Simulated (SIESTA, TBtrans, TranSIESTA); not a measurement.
# CN in line between two Fe chains (relaxed at zero bias, lead layers held): electron transport, part 5 of 6

Wanted: T(E) and the current-voltage curve of CN in line between two Fe chains (relaxed at zero bias, lead layers held). The current runs along the third cell vector; the first and last atoms are layers of the leads.

SIESTA 5.4.2, TranSIESTA 5.4.2 and TBtrans 5.4.2; PBE, numerical atomic orbitals (DZP), PseudoDojo norm-conserving files converted to PSML; Green functions with half-infinite leads (the session's first sound run).

So far, conductance (G₀): step 5 (transmission at zero bias) 0.420.

## (9) Transmission and current under bias, case first run, bias 0.4 V

This step: PBE, numerical atomic orbitals (DZP), PseudoDojo norm-conserving files converted to PSML; open system by non-equilibrium Green functions (TBtrans 5.4.2).

Contents of TBT.fdf:

```
TS.Voltage 0.4 eV
%block TBT.k
  1 0 0 0.0
  0 1 0 0.0
  0 0 1 0.0
%endblock TBT.k
%block TBT.Contour.line
  from -2.0125 eV to 2.0125 eV
  delta 0.025 eV
  method mid-rule
%endblock TBT.Contour.line
TBT.T.Bulk true
TBT.DOS.Gf true
TBT.T.Eig 3
TBT.Elecs.Eta 0.0001 eV
TBT.DOS.A true
TBT.Current.Orb true
%include DEV.fdf
```

Launch:

```
> OMP_NUM_THREADS=1 mpirun -n 4 tbtrans TBT.fdf > main.tbt0.4.out
```

Log:

```text
[set-up: chosen lines alone; mixer, timer, moment and ruler lines and repeats of a warning are left out throughout]
                           *  WELCOME TO TBtrans  *
reinit: Reading from file TBT.fdf
reinit: System Label: DEV
tbt: Number of transport k-points = 1
tbt: Electronic temperature (reference)             =  300.0000 K
tbt: Voltage                                        =    0.4000 Volts
tbt:           >> Electrodes <<
tbt: >> Left
tbt:   Chemical shift                               =    0.200000 eV
tbt:   Electronic temperature                       =  300.000000 K
[...]
Left principal cell is perfect!
 Right principal cell is perfect!
Region (6): [A]-device
  [ 5 -- 10 ]
  [ 1 -- 4 ]
  [ 5 -- 7 ]
  [ 11 -- 14 ]
  [ 9 -- 10 ]
Region (2): [TRI] device region
tbt: [memory] sum of electrode and sparse: 1.046 MB
tbt: Estimated file size of DEV.TBT_UP.nc: 4.835 MB
[...]
Currents (ensure entire Fermi function window):
Left -> Right, V [V] / I [A]: 0.400000     V / 0.380827E-06 A
Left -> Right, V [V] / P [W]: 0.400000     V / -.770801E-07 W
[...]
tbt: Estimated file size of DEV.TBT_DN.nc: 4.835 MB
[...]
Currents (ensure entire Fermi function window):
Left -> Right, V [V] / I [A]: 0.400000     V / 0.135160E-04 A
Left -> Right, V [V] / P [W]: 0.400000     V / -.282363E-05 W
```

It took 4.2 s on 4 MPI ranks of Intel Xeon Platinum 8488C (Sapphire Rapids), shared host; peak memory 0.2 GiB.

Each spin; bias 0.4 V. Table of transmission by energy, zero at the mean Fermi level:

```csv
energy (eV),up,down
-2.000,1.32,0.0283
-1.900,1.24,0.0278
-1.800,1.21,0.0268
-1.700,1.25,0.0254
-1.600,1.39,0.0238
-1.550,1.94,0.0229
-1.500,0.151,0.0219
-1.400,0.0847,0.0198
-1.300,0.0629,0.0176
-1.200,8.3e-4,0.0156
-1.175,0.191,0.0154
-1.100,0.0782,0.0198
-1.000,0.0522,0.0348
-0.900,0.0424,1.23
-0.800,0.0368,1.42
-0.700,0.0332,1.49
-0.650,0.0318,1.67
-0.600,0.0306,1.48
-0.500,0.0288,1.38
-0.400,0.0274,1.25
-0.300,0.0263,1.12
-0.200,0.0255,1.00
-0.100,0.0249,0.915
0.000,0.0245,0.853
0.100,0.0242,0.816
0.200,0.0240,0.803
0.300,0.0239,0.812
0.400,0.0239,0.842
0.500,0.0240,0.894
0.600,0.0241,0.966
0.700,0.0243,1.06
0.800,0.0246,1.16
0.900,0.0249,1.28
1.000,0.0253,1.39
1.100,0.0259,1.49
1.200,0.751,1.54
1.300,1.37,1.38
1.400,1.64,0.0411
1.500,1.77,1.71
1.600,1.82,1.81
1.700,1.84,1.70
1.800,1.84,0.0387
1.900,1.84,1.36
2.000,1.83,1.51
```

The current is 13.9 μA for both spins, so I/V is 0.448 G0. TBtrans prints each spin apart. By hand: Landauer's sum over the window from -0.2 to 0.2 eV: T (mean of the spins) at five even points is 0.515, 0.470, 0.439, 0.420, 0.413, Simpson's rule gives a mean of 0.447, and I ≈ 77.48 µS × 0.447 × 0.4 V = 13.9 μA, with sharp Fermi edges.

## (10) Self-consistent junction under bias, case first run, bias 0.6 V

This step: PBE, numerical atomic orbitals (DZP), PseudoDojo norm-conserving files converted to PSML; open system by non-equilibrium Green functions (TranSIESTA 5.4.2).

The bias moves on to 0.6 V from the last converged density.

Contents of DEV.fdf:

```
SystemLabel DEV
NumberOfAtoms 14
NumberOfSpecies 3
%block ChemicalSpeciesLabel
  1 26 Fe
  2 6 C
  3 7 N
%endblock ChemicalSpeciesLabel
LatticeConstant 1.0 Ang
%block LatticeVectors
  9.000000 0.000000 0.000000
  0.000000 9.000000 0.000000
  0.000000 0.000000 29.426300
%endblock LatticeVectors
AtomicCoordinatesFormat Ang
%block AtomicCoordinatesAndAtomicSpecies
  4.500000 4.500000 1.130000 1
  4.500000 4.500000 3.390000 1
  4.500000 4.500000 5.650000 1
  4.500000 4.500000 7.910000 1
  4.500000 4.500000 10.042651 1
  4.500000 4.500000 12.263586 1
  4.500000 4.500000 14.118292 2
  4.500000 4.500000 15.326891 3
  4.500000 4.500000 17.177407 1
  4.500000 4.500000 19.325870 1
  4.500000 4.500000 21.516300 1
  4.500000 4.500000 23.776300 1
  4.500000 4.500000 26.036300 1
  4.500000 4.500000 28.296300 1
%endblock AtomicCoordinatesAndAtomicSpecies
%block DM.InitSpin
  1 3.00
  2 3.00
  3 3.00
  4 3.00
  5 3.00
  6 3.00
  9 3.00
  10 3.00
  11 3.00
  12 3.00
  13 3.00
  14 3.00
%endblock DM.InitSpin
XC.Functional GGA
XC.Authors PBE
PAO.BasisSize DZP
PAO.EnergyShift 0.01 Ry
PAO.SplitNorm 0.15
Mesh.Cutoff 300 Ry
ElectronicTemperature 300 K
Spin polarized
MaxSCFIterations 120
SCF.MustConverge true
SCF.DM.Tolerance 0.002
SCF.H.Tolerance 0.03 eV
TS.SCF.DM.Tolerance 0.0001
TS.SCF.H.Tolerance 3.675e-04 Ry
SCF.Mixer.Method Pulay
SCF.Mixer.Weight 0.05
SCF.Mixer.History 4
WriteMullikenPop 1
%block kgrid.MonkhorstPack
  1 0 0 0.0
  0 1 0 0.0
  0 0 6 0.0
%endblock kgrid.MonkhorstPack
%block TS.Elecs
  Left
  Right
%endblock TS.Elecs
%block TS.Elec.Left
  HS ELEC.TSHS
  DM-init bulk
  chemical-potential Left
  semi-inf-direction -A3
  electrode-position 1
  bulk true
  Eta 0.0001 eV
  Out-of-core true
  tbt.Out-of-core false
%endblock TS.Elec.Left
%block TS.Elec.Right
  HS ELEC.TSHS
  DM-init bulk
  chemical-potential Right
  semi-inf-direction +A3
  electrode-position end -1
  bulk true
  Eta 0.0001 eV
  Out-of-core true
  tbt.Out-of-core false
%endblock TS.Elec.Right
%block TS.ChemPots
  Left
  Right
%endblock TS.ChemPots
%block TS.ChemPot.Left
  mu V/2
  contour.eq
    begin
      C-Left
      T-Left
    end
%endblock TS.ChemPot.Left
%block TS.Contour.C-Left
  part circle
  from -110.0 eV + V/2 to -10 kT + V/2
  points 40
  method g-legendre
%endblock TS.Contour.C-Left
%block TS.Contour.T-Left
  part tail
  from prev to inf
  points 10
  method g-fermi
%endblock TS.Contour.T-Left
%block TS.ChemPot.Right
  mu -V/2
  contour.eq
    begin
      C-Right
      T-Right
    end
%endblock TS.ChemPot.Right
%block TS.Contour.C-Right
  part circle
  from -110.0 eV - V/2 to -10 kT - V/2
  points 40
  method g-legendre
%endblock TS.Contour.C-Right
%block TS.Contour.T-Right
  part tail
  from prev to inf
  points 10
  method g-fermi
%endblock TS.Contour.T-Right
TS.Elecs.Neglect.Principal true
TS.Contours.Eq.Pole 2.5 eV
%block TS.Contours.nEq
  neq
%endblock TS.Contours.nEq
%block TS.Contour.nEq.neq
  part line
  from -|V|/2 - 5 kT to |V|/2 + 5 kT
  delta 0.02 eV
  method mid-rule
%endblock TS.Contour.nEq.neq
SaveElectrostaticPotential true
DM.UseSaveDM true
SolutionMethod transiesta
TS.Voltage 0.6 eV
TS.SCF.dQ.Converge false
TS.Contours.nEq.Eta 0.005 eV
```

Launch:

```
> OMP_NUM_THREADS=1 mpirun -n 4 siesta DEV.fdf > main.scf0.6.out
```

Log:

```text
[...]
initatomlists: Number of atoms, orbitals, and projectors:     14   254   232
siesta: k-grid: Number of k-points = 4
ts: Voltage                                         =    0.6000 Volts
Attempting to read DM, EDM from TSDE file... Succeeded...
InitMesh: MESH = 96 x 96 x 320 = 2949120
[...]
iscf     Eharris(eV)        E_KS(eV)     FreeEng(eV)     dDmax    Ef(eV) dHmax(eV)
[...]
ts-scf:   11   -52404.196870   -52404.198193   -52404.198193  0.000474 -3.006565  0.007331
ts-q:    72.585    63.386     0.542    63.386     0.562  0.746E-01  0.404E+02
[...]
ts-q:    72.585    63.386     0.542    63.386     0.562  0.745E-01  0.404E+02
ts-scf:   14   -52404.194996   -52404.194958   -52404.194958  0.000079 -3.006565  0.003889
[...]
SCF Convergence by DM+H criterion
max |DM_out - DM_in|         :     0.0000787920
max |H_out - H_in|      (eV) :     0.0038893926
     Q(TS) - Q(dev)          :     0.0745321064
SCF cycle converged after 14 iterations
Total charge                  [Q]  :    120.75253     80.32200    201.07453
Excess charge                [dQ]  :  7.45321E-02
siesta:         Total =  -41312.606195
siesta:         Fermi =      -3.006565
dhscf: Vacuum level (max, mean) =    0.369133    0.063918 eV
Job completed
```

Wall time 20 s (4 MPI ranks); peak memory 1.2 GiB.

Electrostatic, mean over the points within 1.5 Å of the atoms' projections. The potential energy less that at 0 V, bias 0.6 V by z:

z (Å), potential energy less that at 0 V, bias 0.6 V (eV) and a bar from the least value:
```
        0      0.300 ##############################
        1      0.294 ##############################
        2      0.288 #############################
        3      0.282 #############################
        4      0.278 #############################
        5      0.275 #############################
        6      0.277 #############################
        7      0.289 #############################
        8      0.294 ##############################
        9      0.253 ############################
       10      0.217 ##########################
       11      0.217 ##########################
       12      0.237 ###########################
       13      0.215 ##########################
       14      0.096 ####################
       15      0.045 #################
       16     -0.049 #############
       17     -0.238 ###
       18     -0.256 ##
       19     -0.198 #####
       20     -0.236 ###
       21     -0.300 
       22     -0.297 
       23     -0.280 #
       24     -0.276 #
       25     -0.277 #
       26     -0.282 #
       27     -0.287 #
       28     -0.293 
       29     -0.299
```

The open region is not held to a fixed charge; it ends 0.074 electron over neutrality, which can shift levels.

## (11) Transmission and current under bias, case first run, bias 0.6 V

This step: PBE, numerical atomic orbitals (DZP), PseudoDojo norm-conserving files converted to PSML; open system by non-equilibrium Green functions (TBtrans 5.4.2).

TBT.fdf: that of step 9 with these lines changed.

```diff
@@ -1,2 +1,2 @@
-TS.Voltage 0.4 eV
+TS.Voltage 0.6 eV
 %block TBT.k
```

Launch:

```
> OMP_NUM_THREADS=1 mpirun -n 4 tbtrans TBT.fdf > main.tbt0.6.out
```

Log:

```text
[set-up: chosen lines alone; mixer, timer, moment and ruler lines and repeats of a warning are left out throughout]
                           *  WELCOME TO TBtrans  *
reinit: Reading from file TBT.fdf
reinit: System Label: DEV
tbt: Number of transport k-points = 1
tbt: Electronic temperature (reference)             =  300.0000 K
tbt: Voltage                                        =    0.6000 Volts
tbt:           >> Electrodes <<
tbt: >> Left
tbt:   Chemical shift                               =    0.300000 eV
tbt:   Electronic temperature                       =  300.000000 K
[...]
Left principal cell is perfect!
 Right principal cell is perfect!
Region (6): [A]-device
  [ 5 -- 10 ]
  [ 1 -- 4 ]
  [ 5 -- 7 ]
  [ 11 -- 14 ]
  [ 9 -- 10 ]
Region (2): [TRI] device region
tbt: [memory] sum of electrode and sparse: 1.046 MB
tbt: Estimated file size of DEV.TBT_UP.nc: 4.835 MB
[...]
Currents (ensure entire Fermi function window):
Left -> Right, V [V] / I [A]: 0.600000     V / 0.581274E-06 A
Left -> Right, V [V] / P [W]: 0.600000     V / -.177679E-06 W
[...]
tbt: Estimated file size of DEV.TBT_DN.nc: 4.835 MB
[...]
Currents (ensure entire Fermi function window):
Left -> Right, V [V] / I [A]: 0.600000     V / 0.216492E-04 A
Left -> Right, V [V] / P [W]: 0.600000     V / -.693948E-05 W
```

The job ended after 4.2 s (4 MPI ranks; peak memory 0.21 GiB).

Each spin; bias 0.6 V. Table of transmission by energy, zero at the mean Fermi level:

```csv
energy (eV),up,down
-2.000,1.38,0.0278
-1.900,1.32,0.0273
-1.800,1.32,0.0264
-1.700,1.43,0.0252
-1.650,2.08,0.0244
-1.600,0.215,0.0236
-1.500,0.108,0.0217
-1.400,0.0784,0.0196
-1.300,0.0633,0.0172
-1.200,0.0532,0.0140
-1.100,0.00130,0.0316
-1.000,0.0659,0.0301
-0.900,0.0468,0.0260
-0.800,0.0391,1.19
-0.700,0.0347,1.38
-0.600,0.0317,1.44
-0.550,0.0305,1.47
-0.500,0.0295,1.42
-0.400,0.0280,1.31
-0.300,0.0268,1.18
-0.200,0.0259,1.06
-0.100,0.0253,0.962
0.000,0.0248,0.889
0.100,0.0244,0.844
0.200,0.0242,0.823
0.300,0.0241,0.826
0.400,0.0241,0.851
0.500,0.0241,0.897
0.600,0.0242,0.963
0.700,0.0244,1.04
0.800,0.0247,1.14
0.900,0.0250,1.24
1.000,0.0253,1.33
1.100,0.0257,1.38
1.200,0.0263,1.23
1.300,1.01,0.0433
1.400,1.60,1.68
1.500,1.79,1.80
1.600,1.85,1.82
1.675,1.86,1.82
1.700,1.87,1.82
1.800,1.86,1.75
1.900,1.85,0.0386
2.000,1.84,1.26
```

The current is 22.2 μA for both spins, so I/V is 0.478 G0. TBtrans prints each spin apart. By hand: Landauer's sum over the window from -0.3 to 0.3 eV: T (mean of the spins) at five even points is 0.605, 0.517, 0.457, 0.427, 0.425, Simpson's rule gives a mean of 0.477, and I ≈ 77.48 µS × 0.477 × 0.6 V = 22.2 μA, with sharp Fermi edges.

## (12) Transmission and current under bias, case first run, bias 0.8 V

The self-consistent run for this step, of the same form as before, is left out; it ended after 22 cycles with 0.076 electron out of balance.

TBT.fdf: that of step 11 with these lines changed.

```diff
@@ -1,2 +1,2 @@
-TS.Voltage 0.6 eV
+TS.Voltage 0.8 eV
 %block TBT.k
```

Launch:

```
> OMP_NUM_THREADS=1 mpirun -n 4 tbtrans TBT.fdf > main.tbt0.8.out
```

Log:

```text
[set-up: chosen lines alone; mixer, timer, moment and ruler lines and repeats of a warning are left out throughout]
                           *  WELCOME TO TBtrans  *
reinit: Reading from file TBT.fdf
reinit: System Label: DEV
tbt: Number of transport k-points = 1
tbt: Electronic temperature (reference)             =  300.0000 K
tbt: Voltage                                        =    0.8000 Volts
tbt:           >> Electrodes <<
tbt: >> Left
tbt:   Chemical shift                               =    0.400000 eV
tbt:   Electronic temperature                       =  300.000000 K
[...]
Left principal cell is perfect!
 Right principal cell is perfect!
Region (6): [A]-device
  [ 5 -- 10 ]
  [ 1 -- 4 ]
  [ 5 -- 7 ]
  [ 11 -- 14 ]
  [ 9 -- 10 ]
Region (2): [TRI] device region
tbt: [memory] sum of electrode and sparse: 1.046 MB
tbt: Estimated file size of DEV.TBT_UP.nc: 4.835 MB
[...]
Currents (ensure entire Fermi function window):
Left -> Right, V [V] / I [A]: 0.800000     V / 0.793217E-06 A
Left -> Right, V [V] / P [W]: 0.800000     V / -.326379E-06 W
[...]
tbt: Estimated file size of DEV.TBT_DN.nc: 4.835 MB
[...]
Currents (ensure entire Fermi function window):
Left -> Right, V [V] / I [A]: 0.800000     V / 0.315523E-04 A
Left -> Right, V [V] / P [W]: 0.800000     V / -.137513E-04 W
```

Run time: 4 s. Hardware: 4 MPI ranks; peak memory 0.21 GiB.

Each spin; bias 0.8 V. Table of transmission by energy, zero at the mean Fermi level:

```csv
energy (eV),up,down
-2.000,1.44,0.0271
-1.900,1.42,0.0267
-1.800,1.46,0.0259
-1.750,1.94,0.0253
-1.700,0.328,0.0247
-1.600,0.146,0.0232
-1.500,0.0997,0.0214
-1.400,0.0777,0.0192
-1.300,0.0645,0.0163
-1.200,0.0555,0.0284
-1.100,0.0487,0.0254
-1.000,0.00529,0.0244
-0.900,0.0587,0.0271
-0.800,0.0434,0.0250
-0.700,0.0369,1.15
-0.600,0.0331,1.34
-0.500,0.0306,1.39
-0.475,0.0301,1.43
-0.400,0.0288,1.37
-0.300,0.0274,1.27
-0.200,0.0264,1.15
-0.100,0.0257,1.04
0.000,0.0251,0.952
0.100,0.0247,0.895
0.200,0.0245,0.865
0.300,0.0243,0.860
0.400,0.0243,0.877
0.500,0.0243,0.915
0.600,0.0244,0.971
0.700,0.0246,1.04
0.800,0.0248,1.12
0.900,0.0251,1.19
1.000,0.0254,1.23
1.100,0.0257,1.07
1.200,0.0261,0.0448
1.300,0.0267,1.64
1.400,1.26,1.73
1.500,1.78,1.76
1.600,1.89,1.78
1.700,1.90,1.80
1.800,1.89,1.82
1.850,1.89,1.82
1.900,1.88,1.79
2.000,1.86,0.0382
```

The current is 32.3 μA for both spins, so I/V is 0.522 G0. TBtrans prints each spin apart.

## (13) Transmission and current under bias, case first run, bias 1 V

The self-consistent run for this step, of the same form as before, is left out; it ended after 57 cycles with 0.076 electron out of balance.

TBT.fdf: that of step 12 with these lines changed.

```diff
@@ -1,2 +1,2 @@
-TS.Voltage 0.8 eV
+TS.Voltage 1.0 eV
 %block TBT.k
```

Launch:

```
> OMP_NUM_THREADS=1 mpirun -n 4 tbtrans TBT.fdf > main.tbt1.out
```

Log:

```text
[set-up: chosen lines alone; mixer, timer, moment and ruler lines and repeats of a warning are left out throughout]
                           *  WELCOME TO TBtrans  *
reinit: Reading from file TBT.fdf
reinit: System Label: DEV
tbt: Number of transport k-points = 1
tbt: Electronic temperature (reference)             =  300.0000 K
tbt: Voltage                                        =    1.0000 Volts
tbt:           >> Electrodes <<
tbt: >> Left
tbt:   Chemical shift                               =    0.500000 eV
tbt:   Electronic temperature                       =  300.000000 K
[...]
Left principal cell is perfect!
 Right principal cell is perfect!
Region (6): [A]-device
  [ 5 -- 10 ]
  [ 1 -- 4 ]
  [ 5 -- 7 ]
  [ 11 -- 14 ]
  [ 9 -- 10 ]
Region (2): [TRI] device region
tbt: [memory] sum of electrode and sparse: 1.046 MB
tbt: Estimated file size of DEV.TBT_UP.nc: 4.835 MB
[...]
Currents (ensure entire Fermi function window):
Left -> Right, V [V] / I [A]:  1.00000     V / 0.102773E-05 A
Left -> Right, V [V] / P [W]:  1.00000     V / -.535650E-06 W
[...]
tbt: Estimated file size of DEV.TBT_DN.nc: 4.835 MB
[...]
Currents (ensure entire Fermi function window):
Left -> Right, V [V] / I [A]:  1.00000     V / 0.424012E-04 A
Left -> Right, V [V] / P [W]:  1.00000     V / -.230844E-04 W
```

Run time: 4.2 s. Hardware: 4 MPI ranks; peak memory 0.22 GiB.

Each spin; bias 1 V. The transmission by energy, zero at the mean Fermi level:

```csv
energy (eV),up,down
-2.000,1.52,0.0261
-1.850,1.71,0.0255
-1.800,0.475,0.0251
-1.600,0.133,0.0226
-1.400,0.0801,0.0184
-1.200,0.0580,0.0258
-1.000,0.0464,0.0240
-0.800,0.0527,0.0259
-0.600,0.0353,1.12
-0.400,0.0299,1.36
-0.375,0.0294,1.42
-0.200,0.0272,1.24
0.000,0.0257,1.03
0.200,0.0249,0.922
0.400,0.0247,0.915
0.600,0.0247,0.987
0.800,0.0251,1.09
1.000,0.0256,0.923
1.200,0.0262,1.61
1.400,0.0271,1.66
1.600,1.92,1.73
1.675,1.96,1.76
1.800,1.94,1.79
2.000,1.89,1.85
```

The current is 43.4 μA for both spins, so I/V is 0.561 G0. TBtrans prints each spin apart. By hand: Landauer's sum over the window from -0.5 to 0.5 eV: T (mean of the spins) at five even points is 0.675, 0.659, 0.528, 0.468, 0.484, Simpson's rule gives a mean of 0.560, and I ≈ 77.48 µS × 0.560 × 1 V = 43.4 μA, with sharp Fermi edges.

## (14) The I-V curve, case first run

This step: PBE, numerical atomic orbitals (DZP), PseudoDojo norm-conserving files converted to PSML; open system by non-equilibrium Green functions (SIESTA post-processed).

The currents of all voltages are gathered, beside the estimate that a fixed zero-bias T(E) would give.

The current through one cell, both spins by bias:

```csv
bias (V),self-consistent (μA),from the zero-bias transmission (μA)
0.000,0,0
0.200,6.62,6.53
0.400,13.9,13.2
0.600,22.2,20.3
0.800,32.3,27.8
1.000,43.4,36.0
```

[end of part 5 of 6]

[Logs are printed without paths, hosts, clocks, repeated set-up lines and the standing remarks that a program may print on its own settings, such as how far it seeks lower states.]

[Hosts, paths, dates, database ids (printed as entryN), source tags and the programs' standing remarks are cut or masked in the printed files.]

[The hand estimate by Mott's formula is printed only where it lies within 25 % of the full integral.]
